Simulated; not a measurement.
# O on Ta(110): change of the work function, part 2 of 5

Wanted: Δφ(θ) for O/Ta(110), starting from the top site.

Plane-wave DFT, RPBE, built-in PAW (the session's first sound run).

So far, work function, upper face (eV): step 2 (the clean slab) 4.66.

## Step 3: Adsorbate added, k-mesh 4×4×1, coverage 0.111 ML

System of this step: Ta36O (O/Ta(110)). The cell holds 37 atoms: 36 Ta and 1 O. Its edges and angles: a = 8.600 Å, b = 8.600 Å, c = 27.351 Å, α = 90.0°, β = 90.0°, γ = 70.5°. Vacuum lies along c.

The clean slab as it ended is repeated in the plane and the adsorbate is set on one face; the cell's size fixes the coverage, and the k-mesh shrinks with it to keep the sampling density about even. Adsorbate and upper layers relax, since the dipole depends on the height.

Contents of input.yaml:

```yaml
crystal:
  lattice:
    - [7.0215703371, -4.965, 0.0]
    - [7.0215703371, 4.965, 0.0]
    - [0.0, 0.0, 27.35091045]
  atoms:
    - { symbol: Ta, position: [0.0, 0.0, 0.3290566878] }
    - { symbol: Ta, position: [0.1666666667, 0.1666666667, 0.4146305648] }
    - { symbol: Ta, position: [0.0, 0.0, 0.5012587278] }
    - { symbol: Ta, position: [0.1666666667, 0.1666666667, 0.5846573363] }
    - { symbol: Ta, position: [0.0, 0.3333333333, 0.3290566878] }
    - { symbol: Ta, position: [0.1666666667, 0.5, 0.4146305648] }
    - { symbol: Ta, position: [0.0, 0.3333333333, 0.5012587278] }
    - { symbol: Ta, position: [0.1666666667, 0.5, 0.5846573363] }
    - { symbol: Ta, position: [0.0, 0.6666666667, 0.3290566878] }
    - { symbol: Ta, position: [0.1666666667, 0.8333333333, 0.4146305648] }
    - { symbol: Ta, position: [0.0, 0.6666666667, 0.5012587278] }
    - { symbol: Ta, position: [0.1666666667, 0.8333333333, 0.5846573363] }
    - { symbol: Ta, position: [0.3333333333, 0.0, 0.3290566878] }
    - { symbol: Ta, position: [0.5, 0.1666666667, 0.4146305648] }
    - { symbol: Ta, position: [0.3333333333, 0.0, 0.5012587278] }
    - { symbol: Ta, position: [0.5, 0.1666666667, 0.5846573363] }
    - { symbol: Ta, position: [0.3333333333, 0.3333333333, 0.3290566878] }
    - { symbol: Ta, position: [0.5, 0.5, 0.4146305648] }
    - { symbol: Ta, position: [0.3333333333, 0.3333333333, 0.5012587278] }
    - { symbol: Ta, position: [0.5, 0.5, 0.5846573363] }
    - { symbol: Ta, position: [0.3333333333, 0.6666666667, 0.3290566878] }
    - { symbol: Ta, position: [0.5, 0.8333333333, 0.4146305648] }
    - { symbol: Ta, position: [0.3333333333, 0.6666666667, 0.5012587278] }
    - { symbol: Ta, position: [0.5, 0.8333333333, 0.5846573363] }
    - { symbol: Ta, position: [0.6666666667, 0.0, 0.3290566878] }
    - { symbol: Ta, position: [0.8333333333, 0.1666666667, 0.4146305648] }
    - { symbol: Ta, position: [0.6666666667, 0.0, 0.5012587278] }
    - { symbol: Ta, position: [0.8333333333, 0.1666666667, 0.5846573363] }
    - { symbol: Ta, position: [0.6666666667, 0.3333333333, 0.3290566878] }
    - { symbol: Ta, position: [0.8333333333, 0.5, 0.4146305648] }
    - { symbol: Ta, position: [0.6666666667, 0.3333333333, 0.5012587278] }
    - { symbol: Ta, position: [0.8333333333, 0.5, 0.5846573363] }
    - { symbol: Ta, position: [0.6666666667, 0.6666666667, 0.3290566878] }
    - { symbol: Ta, position: [0.8333333333, 0.8333333333, 0.4146305648] }
    - { symbol: Ta, position: [0.6666666667, 0.6666666667, 0.5012587278] }
    - { symbol: Ta, position: [0.8333333333, 0.8333333333, 0.5846573363] }
    - { symbol: O, position: [0.1666666667, 0.1666666667, 0.6709433122] }
kpoints:
  mp_grid: { grid: [4, 4, 1] }
hamiltonian:
  xc: rpbe
scf:
  occupations: { method: fermi_dirac, width: 0.1 }
  convergence: { dr2_threshold: 1.0e-08 }
efield:
  axis: 3
  dipole_correction: true
  ramp_position: 0.97
  ramp_width: 0.06
relax:
  f_tol: 0.02
  max_steps: 60
  constraints:
    - { sites: [0, 1, 4, 5, 8, 9, 12, 13, 16, 17, 20, 21, 24, 25, 28, 29, 32, 33] }
output:
  bader: true
  write_potential: true
  write_density: true
  volumetric_format: npy
```

Run with:

```bash
$ dft run input.yaml --threads 4 --pin off --max-ram 12288MiB --backend cpu --events-out ev --progress --plain --runs-dir out
```

Numbers of over 12 decimals in the logs are rounded to 6 here.

What it wrote:

```text
[...]
Crystal: 37 atoms, lattice volume = 1907.020 Å³
Basis set: ecut = 420 eV, 37317 PW (Γ), exchange–correlation on 120×120×384 points (8 copies of the dense FFT grid, shifted against one another)
Bands: 285, of which v1, the nominal top of the filled ones, is band 237 counted from 1 (236 counted from 0)
Symmetry: 4 space group operations
[...]
k-points: 7 of 16
[...]
SCF iter   1: F=—  HF=-358562.188511 eV  |F-HF|=—  |Δ(HF+E_count)|=         —  Δρ=7.68e-3  dr2=2.33e1  ethr=1.77e-3  p=-0.388 e·Å  D=-3.69e-2 V/Å  ΔV_dip=1.01 eV  dr2_dipole=1.35e0  V_vac-E_F(+/−)=5.88/4.87 eV  ⟨swp⟩=12.4  Hψ=10690  notcnv=0
[...]
SCF iter  10: F=-358561.455366 eV  HF=-358561.455366 eV  |F-HF|=2.32e-8  |Δ(HF+E_count)|=   3.42e-8  Δρ=2.83e-7  dr2=3.56e-9  ethr=2.11e-12  p=-0.303 e·Å  D=-2.87e-2 V/Å  ΔV_dip=0.79 eV  dr2_dipole=2.47e-11  V_vac-E_F(+/−)=5.46/4.67 eV  ⟨swp⟩=10.9  Hψ=14797  notcnv=0
SCF 1 converged in 10 iterations: F = -358561.455366 eV  dr2 = 3.56e-9
[...]
relax step   1: F+E_penalty+E_count = -358561.45536645 eV  Δ(F+E_penalty+E_count) = +0.000e0 eV  max|allowed force component| = 5.223e0 eV/Å  Δτ_max = 0.0000 Å  (10 SCF iters, accepted)
[...]
SCF iter  10: F=-358563.379699 eV  HF=-358563.379699 eV  |F-HF|=1.07e-8  |Δ(HF+E_count)|=   3.62e-8  Δρ=2.00e-7  dr2=1.91e-9  ethr=2.11e-12  p=-0.206 e·Å  D=-1.96e-2 V/Å  ΔV_dip=0.54 eV  dr2_dipole=4.21e-13  V_vac-E_F(+/−)=5.21/4.68 eV  ⟨swp⟩=10.4  Hψ=13808  notcnv=0
SCF 2 converged in 10 iterations: F = -358563.379699 eV  dr2 = 1.91e-9
relax step   2: F+E_penalty+E_count = -358563.37969901 eV  Δ(F+E_penalty+E_count) = -1.924e0 eV  max|allowed force component| = 4.118e0 eV/Å  Δτ_max = 0.1951 Å  (10 SCF iters, accepted)
SCF iter   1: F=—  HF=-358563.053408 eV  |F-HF|=—  |Δ(HF+E_count)|=         —  Δρ=7.71e-3  dr2=1.20e0  ethr=2.52e-3  p=-0.206 e·Å  D=-1.96e-2 V/Å  ΔV_dip=0.54 eV  dr2_dipole=2.98e-4  V_vac-E_F(+/−)=5.21/4.67 eV  ⟨swp⟩=6.7  Hψ=7214  notcnv=0  defer=4
[...]
SCF iter   9: F=-358562.811383 eV  HF=-358562.811383 eV  |F-HF|=3.43e-8  |Δ(HF+E_count)|=   2.56e-7  Δρ=5.08e-7  dr2=8.38e-9  ethr=2.11e-12  p=-0.056 e·Å  D=-5.30e-3 V/Å  ΔV_dip=0.15 eV  dr2_dipole=4.96e-10  V_vac-E_F(+/−)=4.83/4.68 eV  ⟨swp⟩=9.7  Hψ=15999  notcnv=0
SCF 3 converged in 9 iterations: F = -358562.811383 eV  dr2 = 8.38e-9
[...]
relax step   3: F+E_penalty+E_count = -358562.81138263 eV  Δ(F+E_penalty+E_count) = +5.683e-1 eV  max|allowed force component| = 1.238e1 eV/Å  Δτ_max = 0.1949 Å  (9 SCF iters, rejected (line search))
[...]
relax step   4: F+E_penalty+E_count = -358563.84138653 eV  Δ(F+E_penalty+E_count) = -4.617e-1 eV  max|allowed force component| = 8.043e-1 eV/Å  Δτ_max = 0.0948 Å  (9 SCF iters, accepted)
[...]
relax step   5: F+E_penalty+E_count = -358563.84821691 eV  Δ(F+E_penalty+E_count) = -6.830e-3 eV  max|allowed force component| = 2.179e-1 eV/Å  Δτ_max = 0.0982 Å  (9 SCF iters, accepted)
[...]
relax step   6: F+E_penalty+E_count = -358563.85827351 eV  Δ(F+E_penalty+E_count) = -1.006e-2 eV  max|allowed force component| = 2.941e-2 eV/Å  Δτ_max = 0.0500 Å  (9 SCF iters, accepted)
SCF iter   1: F=—  HF=-358563.858512 eV  |F-HF|=—  |Δ(HF+E_count)|=         —  Δρ=1.22e-4  dr2=1.03e-3  ethr=6.24e-7  p=-0.157 e·Å  D=-1.49e-2 V/Å  ΔV_dip=0.41 eV  dr2_dipole=9.44e-5  V_vac-E_F(+/−)=5.09/4.68 eV  ⟨swp⟩=2.0  Hψ=3092  notcnv=0  defer=8
[...]
SCF iter   6: F=-358563.858326 eV  HF=-358563.858326 eV  |F-HF|=2.19e-8  |Δ(HF+E_count)|=   9.18e-8  Δρ=3.51e-7  dr2=4.41e-9  ethr=2.11e-12  p=-0.157 e·Å  D=-1.49e-2 V/Å  ΔV_dip=0.41 eV  dr2_dipole=6.13e-10  V_vac-E_F(+/−)=5.09/4.68 eV  ⟨swp⟩=10.7  Hψ=14302  notcnv=0
SCF 7 converged in 6 iterations: F = -358563.858326 eV  dr2 = 4.41e-9
relax step   7: F+E_penalty+E_count = -358563.85832626 eV  Δ(F+E_penalty+E_count) = -5.275e-5 eV  max|allowed force component| = 1.758e-3 eV/Å  Δτ_max = 0.0033 Å  (6 SCF iters, accepted)
NSCF: frozen V_eff on 7 k-points
[...]
WARN: The output density's exchange-correlation potential varies sharply where the density is thin. Do not read a vacuum level from v_tot or v_xc, or from such a field of the output density. On a cell that repeats whose density bears no net charge and no dipole along the vacuum's axis use v_es (v_loc + v_h of the components); under efield.dipole_correction with no amplitude use v_es + v_field, which holds any externa [...]
SCF converged after 6 iterations
Free energy (F): -358563.858326 eV
[...]
Internal energy: -358562.147445 eV  (E = F + TS)
E sigma→0 (E₀):  -358563.002886 eV
Entropy (-TS):   -1.710882 eV (-46.240 meV/atom)
Fermi energy:    3.375542 eV
Dipole field:    D = -0.014912 V/Å  (p = -0.157158 e·Å, saw-weighted, corrected)
Work function:   Φ+ = 5.0864 eV   Φ− = 4.6785 eV
[...]
--- Forces (eV/Å), atoms counted from 1 ---
  atom   1  Ta    -0.03111329     0.00000000     0.25770077
  atom   2  Ta     0.00000000    -0.00000000    -0.07949637
  atom   3  Ta    -0.00036455     0.00000000     0.00051290
  atom   4  Ta    -0.00000000    -0.00000000    -0.00175767
  atom   5  Ta     0.00000000    -0.04785029     0.25126271
  atom   6  Ta    -0.04668807     0.03335786    -0.22750525
  atom   7  Ta     0.00000000    -0.00038262     0.00067880
  atom   8  Ta     0.00105287     0.00000927    -0.00048558
  atom   9  Ta     0.01096709    -0.01348213     0.27227714
  atom  10  Ta     0.04668807    -0.03335786    -0.22750525
  atom  11  Ta    -0.00119372    -0.00033402    -0.00004036
  atom  12  Ta    -0.00105287    -0.00000927    -0.00048558
  atom  13  Ta    -0.00000000     0.04785029     0.25126271
  atom  14  Ta    -0.04668807    -0.03335786    -0.22750525
  atom  15  Ta    -0.00000000     0.00038262     0.00067880
  atom  16  Ta     0.00105287    -0.00000927    -0.00048558
  atom  17  Ta     0.03111329    -0.00000000     0.25770077
  atom  18  Ta     0.07670771    -0.00000000    -0.42501383
  atom  19  Ta     0.00036455    -0.00000000     0.00051290
  atom  20  Ta    -0.00164827     0.00000000    -0.00066479
  atom  21  Ta    -0.01096709     0.01348213     0.27227714
  atom  22  Ta    -0.00000000     0.04835340    -0.29985745
  atom  23  Ta     0.00119372     0.00033402    -0.00004036
  atom  24  Ta     0.00000000     0.00068651     0.00012389
  atom  25  Ta     0.01096709     0.01348213     0.27227714
  atom  26  Ta     0.04668807     0.03335786    -0.22750525
  atom  27  Ta    -0.00119372     0.00033402    -0.00004036
  atom  28  Ta    -0.00105287     0.00000927    -0.00048558
  atom  29  Ta    -0.01096709    -0.01348213     0.27227714
  atom  30  Ta     0.00000000    -0.04835340    -0.29985745
  atom  31  Ta     0.00119372    -0.00033402    -0.00004036
  atom  32  Ta    -0.00000000    -0.00068651     0.00012389
  atom  33  Ta    -0.00000000    -0.00000000     0.33473988
  atom  34  Ta    -0.07670771     0.00000000    -0.42501383
  atom  35  Ta     0.00000000    -0.00000000    -0.00067327
  atom  36  Ta     0.00164827    -0.00000000    -0.00066479
  atom  37  O     -0.00000000     0.00000000     0.00073989
  max |Σ_I F_I| component: 2.23e-5 eV/Å
--- Band table (eV; the first three rows and the last of 7) ---
  k-point 0: bands = [... 233 lower, 3.2694, 3.2810, 3.2956, 3.2974, 3.3392, 3.3563, 3.4363, 3.5864, ... 44 higher]
  k-point 1: bands = [... 233 lower, 3.1761, 3.2870, 3.3012, 3.3837, 3.4061, 3.4843, 3.5235, 3.5425, ... 44 higher]
  k-point 2: bands = [... 233 lower, 3.2321, 3.3113, 3.3183, 3.3417, 3.3807, 3.4030, 3.4157, 3.4810, ... 44 higher]
  k-point 6: bands = [... 233 lower, 3.1837, 3.1867, 3.3203, 3.3548, 3.3717, 3.4110, 3.4369, 3.4670, ... 44 higher]
--- Relaxed structure (7 steps of the walk, 6 accepted, 0 SCFs on fresh bases) ---
  F+E_penalty+E_count = -358563.85832626 eV   max|allowed force component| = 1.758e-3 eV/Å
  atoms:
    - { symbol: Ta, position: [1.6666659794015235e-11, 1.6666659794015235e-11, 0.3290566878] }
    - { symbol: Ta, position: [0.166667, 0.166667, 0.4146305648] }
    - { symbol: Ta, position: [-0.000463746, -0.000463746, 0.501864] }
    - { symbol: Ta, position: [0.166667, 0.166667, 0.596896] }
    - { symbol: Ta, position: [1.666661253452162e-11, 0.333333, 0.3290566878] }
    - { symbol: Ta, position: [0.166667, 0.500000, 0.4146305648] }
    - { symbol: Ta, position: [-0.00182195, 0.335155, 0.501514] }
    - { symbol: Ta, position: [0.168535, 0.504485, 0.584495] }
    - { symbol: Ta, position: [1.666661253452162e-11, 0.666667, 0.3290566878] }
    - { symbol: Ta, position: [0.166667, 0.833333, 0.4146305648] }
    - { symbol: Ta, position: [0.000305383, 0.666998, 0.501301] }
    - { symbol: Ta, position: [0.164798, 0.828848, 0.584495] }
    - { symbol: Ta, position: [0.333333, 1.666661253452162e-11, 0.3290566878] }
    - { symbol: Ta, position: [0.500000, 0.166667, 0.4146305648] }
    - { symbol: Ta, position: [0.335155, -0.00182195, 0.501514] }
    - { symbol: Ta, position: [0.504485, 0.168535, 0.584495] }
    - { symbol: Ta, position: [0.333333, 0.333333, 0.3290566878] }
    - { symbol: Ta, position: [0.500000, 0.500000, 0.4146305648] }
    - { symbol: Ta, position: [0.333797, 0.333797, 0.501864] }
    - { symbol: Ta, position: [0.502328, 0.502328, 0.584853] }
    - { symbol: Ta, position: [0.333333, 0.666667, 0.3290566878] }
    - { symbol: Ta, position: [0.500000, 0.833333, 0.4146305648] }
    - { symbol: Ta, position: [0.333028, 0.666336, 0.501301] }
    - { symbol: Ta, position: [0.500015, 0.833319, 0.583684] }
    - { symbol: Ta, position: [0.666667, 1.666661253452162e-11, 0.3290566878] }
    - { symbol: Ta, position: [0.833333, 0.166667, 0.4146305648] }
    - { symbol: Ta, position: [0.666998, 0.000305383, 0.501301] }
    - { symbol: Ta, position: [0.828848, 0.164798, 0.584495] }
    - { symbol: Ta, position: [0.666667, 0.333333, 0.3290566878] }
    - { symbol: Ta, position: [0.833333, 0.500000, 0.4146305648] }
    - { symbol: Ta, position: [0.666336, 0.333028, 0.501301] }
    - { symbol: Ta, position: [0.833319, 0.500015, 0.583684] }
    - { symbol: Ta, position: [0.666667, 0.666667, 0.3290566878] }
    - { symbol: Ta, position: [0.833333, 0.833333, 0.4146305648] }
    - { symbol: Ta, position: [0.666667, 0.666667, 0.500437] }
    - { symbol: Ta, position: [0.831006, 0.831006, 0.584853] }
    - { symbol: O, position: [0.166667, 0.166667, 0.662189] }
--- Bader charges: 37 sites ---
  site symbol  charge [e]  shift [e]
     0     Ta     -0.1086     0.0000
     1     Ta      0.1221     0.0000
     2     Ta      0.0471     0.0000
     3     Ta      0.7697     0.0036
     4     Ta     -0.1138     0.0000
     5     Ta      0.1154     0.0000
     6     Ta      0.0793     0.0000
     7     Ta     -0.0898     0.0000
     8     Ta     -0.1118     0.0000
     9     Ta      0.1154     0.0000
    10     Ta      0.1336     0.0000
    11     Ta     -0.0898     0.0000
    12     Ta     -0.1138     0.0000
    13     Ta      0.1154     0.0000
    14     Ta      0.0793     0.0000
    15     Ta     -0.0898     0.0000
    16     Ta     -0.1086     0.0000
    17     Ta      0.1094     0.0000
    18     Ta      0.0471     0.0000
    19     Ta     -0.0912     0.0000
    20     Ta     -0.1118     0.0000
    21     Ta      0.1052     0.0000
    22     Ta      0.1336     0.0000
    23     Ta     -0.0993     0.0000
    24     Ta     -0.1118     0.0000
    25     Ta      0.1154     0.0000
    26     Ta      0.1335     0.0000
    27     Ta     -0.0898     0.0000
    28     Ta     -0.1118     0.0000
    29     Ta      0.1052     0.0000
    30     Ta      0.1335     0.0000
    31     Ta     -0.0993     0.0000
    32     Ta     -0.1051     0.0000
    33     Ta      0.1094     0.0000
    34     Ta      0.1270     0.0000
    35     Ta     -0.0912     0.0000
    36      O     -0.9593     0.0036
  estimated error of the sums over rays = 8.9e-4 e
```

The job ended after 19 min (4 threads of Arm Neoverse V2, shared host; peak memory 9.7 GiB).

The steps of the relaxation:

```csv
step,energy less that of the first step (eV),largest force component (eV/Å)
1,0.0000,5.2234
2,-1.9243,4.1184
3,-1.3560,12.3826
4,-2.3860,0.8043
5,-2.3929,0.2179
6,-2.4029,0.0294
7,-2.4030,0.0018
```

Relaxation step 3 was tried and not accepted.

The run keeps the 4 symmetry operations that it works with, so distortions that break them were not tested.

The atoms that moved most (Å):

```csv
atom,dx,dy,dz,length
Ta4,0.000,0.000,0.335,0.335
O37,0.000,0.000,-0.239,0.239
Ta16,0.045,-0.013,-0.004,0.047
Ta8,0.045,0.013,-0.004,0.047
Ta28,-0.045,0.013,-0.004,0.047
Ta12,-0.045,-0.013,-0.004,0.047
Ta36,-0.033,0.000,0.005,0.033
Ta20,0.033,0.000,0.005,0.033
```

Final coordinates:

```xyz
37
Lattice="7.0216 -4.9650 0.0000 7.0216 4.9650 0.0000 0.0000 0.0000 27.3509" Properties=species:S:1:pos:R:3
Ta    0.0000    0.0000    9.0000
Ta    2.3405    0.0000   11.3405
Ta   -0.0065    0.0000   13.7264
Ta    2.3405    0.0000   16.3257
Ta    2.3405    1.6550    9.0000
Ta    4.6810    1.6550   11.3405
Ta    2.3405    1.6731   13.7169
Ta    4.7257    1.6680   15.9865
Ta    4.6810    3.3100    9.0000
Ta    7.0216    3.3100   11.3405
Ta    4.6855    3.3101   13.7110
Ta    6.9770    3.2970   15.9865
Ta    2.3405   -1.6550    9.0000
Ta    4.6810   -1.6550   11.3405
Ta    2.3405   -1.6731   13.7169
Ta    4.7257   -1.6680   15.9865
Ta    4.6810    0.0000    9.0000
Ta    7.0216    0.0000   11.3405
Ta    4.6876    0.0000   13.7264
Ta    7.0543    0.0000   15.9963
Ta    7.0216    1.6550    9.0000
Ta    9.3621    1.6550   11.3405
Ta    7.0171    1.6549   13.7110
Ta    9.3621    1.6549   15.9643
Ta    4.6810   -3.3100    9.0000
Ta    7.0216   -3.3100   11.3405
Ta    4.6855   -3.3101   13.7110
Ta    6.9770   -3.2970   15.9865
Ta    7.0216   -1.6550    9.0000
Ta    9.3621   -1.6550   11.3405
Ta    7.0171   -1.6549   13.7110
Ta    9.3621   -1.6549   15.9643
Ta    9.3621    0.0000    9.0000
Ta   11.7026    0.0000   11.3405
Ta    9.3621    0.0000   13.6874
Ta   11.6699    0.0000   15.9963
O     2.3405    0.0000   18.1115
```

Numbers from this step:

```
energy at zero smearing        : -358563.0029 eV
work function, upper face      : 5.086 eV
work function, lower face      : 4.679 eV
dipole along the normal        : -0.1572 e·Å
step between the vacuum levels : 0.4079 eV
```

Running mean over 2.341 Å of the planar mean; the ramp of the sawtooth is left out. Table of electron's electrostatic potential energy less the Fermi level by z:

```csv
z (Å),electron's electrostatic potential energy less the Fermi level (eV)
3.5,4.68
4.0,4.68
4.5,4.67
5.0,4.66
5.5,4.62
6.0,4.48
6.5,4.07
7.0,2.84
7.5,-0.366
8.0,-5.29
8.5,-8.97
9.0,-10.2
9.5,-10.2
10.0,-10.1
10.5,-10.1
11.0,-10.1
11.5,-10.0
12.0,-9.87
12.5,-9.75
13.0,-9.85
13.5,-10.0
14.0,-10.2
14.5,-10.4
15.0,-10.4
15.5,-10.3
16.0,-10.2
16.5,-9.09
17.0,-5.65
17.5,-0.877
18.0,2.46
18.5,3.90
19.0,4.49
19.5,4.88
20.0,5.05
20.5,5.08
21.0,5.08
21.5,5.09
22.0,5.09
22.5,5.09
23.0,5.09
23.5,5.09
24.0,5.09
```

The relaxation took 7 steps and lowered the energy by 2.4 eV; the largest force on the free atoms ends at 0.0018 eV/Å.

The covered face has 5.09 eV, +0.42 eV against the clean one; the bare back face has moved by -0.02 eV, a measure of how thin the slab is.

(Part 2 of 5 ends here.)

[Logs are printed without paths, hosts, clocks, repeated set-up lines and the standing remarks that a program may print on its own settings, such as how far it seeks lower states.]

[Hosts, paths, dates, database ids (printed as entryN), source tags and the programs' standing remarks are cut or masked in the printed files.]

[Maps of the electrostatic potential energy from the program leave out the sawtooth potential of an applied field or a dipole correction, so their vacuum need not be flat; planar profiles and work functions include it.]
